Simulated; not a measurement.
# From PBEsol to G0W0: MoS2/WS2 (heterobilayer), part 2 of 2

Wanted: the fundamental gap of MoS2/WS2 (heterobilayer) with a many-body correction, and what it costs.

PBEsol, then G0W0 on it, plane waves, PAW. Known limits of the many-body steps: not at the basis limit; coarse mesh for a sheet; no spin-orbit coupling.

So far. Step 2 (Bands along the symmetry lines): The gap is indirect, with the least direct gap 0.71 eV higher. Step 3 (One-shot GW): The gap on the mesh goes from 1.18 eV to 1.80 eV, a correction of +0.62 eV. Between the two edge states, bare exchange in place of the xc potential would open the gap by 4.93 eV, and correlation takes back 4.32 eV. The start differs from the 1.11 eV found before because this mesh misses an edge.

## 3. One-shot GW (continued)

Level of this step: G0W0 on PBEsol, plane waves, PAW.

How the two edges are built up, in eV (the quasiparticle level is the starting level plus Σx plus Σc less Vxc):

| run | edge | start | Σx | Σc | Vxc | Z | QP |
| --- | --- | --- | --- | --- | --- | --- | --- |
| G0W0 | valence top | -5.17 | -19.30 | 0.61 | -18.62 | 0.75 | -5.24 |
| G0W0 | conduction bottom | -3.99 | -13.56 | -3.71 | -17.81 | 0.75 | -3.44 |

The mesh misses an edge: the PBEsol gap is 1.18 eV on it and 1.11 eV over path and its own mesh together. Taking the shift of +0.62 eV as rigid gives 1.73 eV for the zone.

## 4. What spin-orbit coupling does to the gap

Spin-orbit coupling can split or shift the edges; a non-collinear run measures by how much.

This step: DFT, PBEsol with spin-orbit coupling, plane waves, PAW.

File input.yaml:

```yaml
crystal:
  lattice:
    - [3.1189453554, 0.0, 0.0]
    - [-1.5594726777, 2.7010859108, 0.0]
    - [0.0, 0.0, 41.1]
  atoms:
    - { symbol: Mo, position: [0.3333333333, 0.6666666667, 0.4289280435] }
    - { symbol: S, position: [0.6666666667, 0.3333333333, 0.4668420277] }
    - { symbol: S, position: [0.6666666667, 0.3333333333, 0.3908931614] }
    - { symbol: W, position: [0.6666666667, 0.3333333333, 0.5708338838] }
    - { symbol: S, position: [0.0, 0.0, 0.6091068386] }
    - { symbol: S, position: [0.0, 0.0, 0.5325908099] }
  periodic: [true, true, false]
kpoints:
  mp_grid: { grid: [9, 9, 1] }
  band_path:
    path:
      - [0.0, 0.0, 0.0]
      - [0.5, 0.0, 0.0]
      - [0.3333333333, 0.3333333333, 0.0]
      - [0.1666666667, 0.1666666667, 0.0]
    npoints: 1
hamiltonian:
  xc: pbesol
scf:
  occupations: { method: fermi_dirac, width: 0.02 }
  n_extra_bands: 12
magnetization:
  noncollinear: true
  spin_orbit: true
output:
  eigenvalues: true
```

Started as:

```bash
> dft run input.yaml --threads 3 --pin off --max-ram 92160MiB --backend cuda --events-out ev --progress --plain --runs-dir out --devices 1 --max-vram 13GiB  # rebuilt from the run's record
```

Numbers of over 12 decimals in the logs are rounded to 6 here.

The program printed:

```text
[...]
GPUs: using 1 of 1 available (devices: 1).
[...]
non-collinear run that drives no moment, with spin-orbit: no starting moment large enough to seed its density (crystal.atoms[].spin), no starting occupations that ask for one, no magnetisation constraint and no magnetic field, so the semilocal B_xc is pinned to zero
[...]
GPU FFT provider: cuFFT
GPU libraries: cuBLAS 13.8.2, cuFFT 12.4.0, cuSOLVER 12.3.4
Crystal: 6 atoms, lattice volume = 346.249 Å³
Basis set: ecut = 420 eV, 6713 PW (Γ)
Bands: 64, of which v1, the nominal top of the filled ones, is band 52 counted from 1 (51 counted from 0)
Symmetry: 6 space group operations + 6 with time reversal
[...]
k-points: 12 of 81 (time reversal used)
Projection manifold: j_resolved (fully-relativistic pseudo-atomic orbitals)
[...]
GPU buffer pool allocated for 165888 grid points (all kernels)
[...]
SCF iter   1: F=—  HF=-18726.210392 eV  |F-HF|=—  |Δ(HF+E_count)|=         —  Δρ=3.76e-2  dr2=6.70e0  dr2_m=0.00e0 (ungated)  ethr=3.10e-3  |M|=0.00e0 ∫|m|=0.00e0 μB  |m|>n=0.0e0 m-floor=0.0e0 τ_xc=0.0e0  β_m=0.30  ⟨swp⟩=12.0  Hψ=5774  notcnv=0
[...]
spin=Noncollinear: Resta preconditioning applied to the charge; magnetization (m_x, m_y, m_z) channels mix plain (no charge-response kernel on spin).
SCF iter   2: F=—  HF=-18724.811235 eV  |F-HF|=—  |Δ(HF+E_count)|=    1.40e0  Δρ=1.70e-2  dr2=1.25e0  dr2_m=0.00e0 (ungated)  ethr=3.10e-3  |M|=0.00e0 ∫|m|=0.00e0 μB  |m|>n=0.0e0 m-floor=0.0e0 τ_xc=0.0e0  β_m=0.35  ⟨swp⟩=4.1  Hψ=1873  notcnv=0  defer=72
[...]
SCF iter  13: F=-18724.441206 eV  HF=-18724.441206 eV  |F-HF|=2.96e-9  |Δ(HF+E_count)|=   5.48e-9  Δρ=1.20e-6  dr2=7.01e-9  dr2_m=0.00e0 (ungated)  ethr=1.92e-10  |M|=0.00e0 ∫|m|=0.00e0 μB  |m|>n=0.0e0 m-floor=0.0e0 τ_xc=0.0e0  ⟨swp⟩=16.9  Hψ=3638  notcnv=0
SCF 1 converged in 13 iterations: F = -18724.441206 eV  dr2 = 7.01e-9
[...]
concurrent solve slots: 2 of 3 are kept, ahead of what memory takes: no pass of the eigensolver takes more rounds on 2
[...]
SCF converged after 13 iterations
Magnetization: |M| = 0.0000 μB,  M = (+0.0000, +0.0000, +0.0000) μB
Absolute magnetization: 0.0000 μB (∫|m|)
  site 0: m = (+0.0000, +0.0000, +0.0000) μB, |m| = 0.0000 μB  (R = 0.98 Å)
  site 1: m = (+0.0000, +0.0000, +0.0000) μB, |m| = 0.0000 μB  (R = 0.98 Å)
  site 2: m = (+0.0000, +0.0000, +0.0000) μB, |m| = 0.0000 μB  (R = 0.98 Å)
  site 3: m = (+0.0000, +0.0000, +0.0000) μB, |m| = 0.0000 μB  (R = 0.99 Å)
  site 4: m = (+0.0000, +0.0000, +0.0000) μB, |m| = 0.0000 μB  (R = 0.99 Å)
  site 5: m = (+0.0000, +0.0000, +0.0000) μB, |m| = 0.0000 μB  (R = 0.99 Å)
Free energy (F): -18724.441206 eV
[...]
Internal energy: -18724.441206 eV  (E = F + TS)
E sigma→0 (E₀):  -18724.441206 eV
Fermi energy:    -4.625860 eV
[...]
--- Band table (eV; the first three rows and the last of 12) ---
  k-point 0: bands = [... 48 lower, -6.2127, -6.2127, -5.1644, -5.1644, -3.0211, -3.0211, -2.9605, -2.9605, ... 8 higher]
  k-point 1: bands = [... 48 lower, -6.2458, -6.2431, -5.5352, -5.5240, -3.2050, -3.1885, -3.1471, -3.1381, ... 8 higher]
  k-point 2: bands = [... 48 lower, -6.6129, -6.6055, -6.4345, -6.4159, -3.7815, -3.7660, -3.3946, -3.3809, ... 8 higher]
  k-point 11: bands = [... 48 lower, -6.0043, -5.9250, -5.7800, -5.5979, -3.9968, -3.9934, -3.7963, -3.7526, ... 8 higher]
```

Run time: 4.7 s. Hardware: 1 × NVIDIA H100 80GB HBM3 (shared by 6 runs) with 3 threads of AMD EPYC 7R13 (Zen 3), shared host; peak memory 1.1 GiB.

Numbers from this step:

```
gap                             : 1.029 eV
valence top at                  : Γ
conduction bottom at            : k = (0.167, 0.167, 0.000)
least direct gap                : 1.601 eV
cell height                     : 41.10 Å
thickness between outer atoms   : 8.969 Å
ionisation potential (top face) : 5.080 eV
electron affinity (top face)    : 4.050 eV
```

The gap stands −0.08 eV against PBEsol.

With spin-orbit coupling the PBEsol gap goes from 1.106 eV to 1.029 eV, a change of −0.076 eV, read at the same corners and edge points and on the mesh. Added to the G0W0 gap, 1.727 eV (1.803 eV on the mesh, less 0.076 eV for edges off it), it gives 1.651 eV.

## 5. Outcome

```
PBEsol gap                           : 1.11 eV, indirect
G0W0 gap on the mesh                 : 1.80 eV, from k = Γ to k = (0.111, 0.222, 0.000)
G0W0 gap over the zone (rigid shift) : 1.73 eV
with the spin-orbit change           : 1.65 eV
GW settings                          : 9×9×1 mesh, 671 empty bands, screening to 90 eV
known limits                         : not at the basis limit; coarse mesh for a sheet
```

The correction moves the gap on the mesh from 1.18 eV to 1.80 eV (+0.62 eV): the valence edge shifts by −0.07 eV and the conduction edge by +0.55 eV on the run's own scale; in a sheet such absolute shifts are far from their band limit. Z is 0.75 and 0.75 at the edges, as usual for well-defined quasiparticles. The GW step took 80 s, about 12 times the 6.6 s of the PBEsol step. The run is at finite bands, cutoff and mesh; with a second rung (303 bands and 50 eV gave 1.74 eV, 697 bands and 90 eV 1.80 eV), a line in one over the bands estimates the limit at 1.85 eV on this mesh. The mesh in the plane is coarse for a sheet; gap and any exciton binding can still move on denser ones.

[Paths, hosts, dates, memory and timing lines, banners, echoed tables and standing remarks are left out of the program output.]

[Logs are printed without paths, hosts, clocks, repeated set-up lines and the standing remarks that a program may print on its own settings, such as how far it seeks lower states.]

[Runs of the session that timed out or met a known fault of the program may be left out.]

[Cells called generated may have been cut or substituted from an entry of the Crystallography Open Database or the Materials Project.]

[Hosts, paths, dates, database ids (printed as entryN), source tags and the programs' standing remarks are cut or masked in the printed files.]
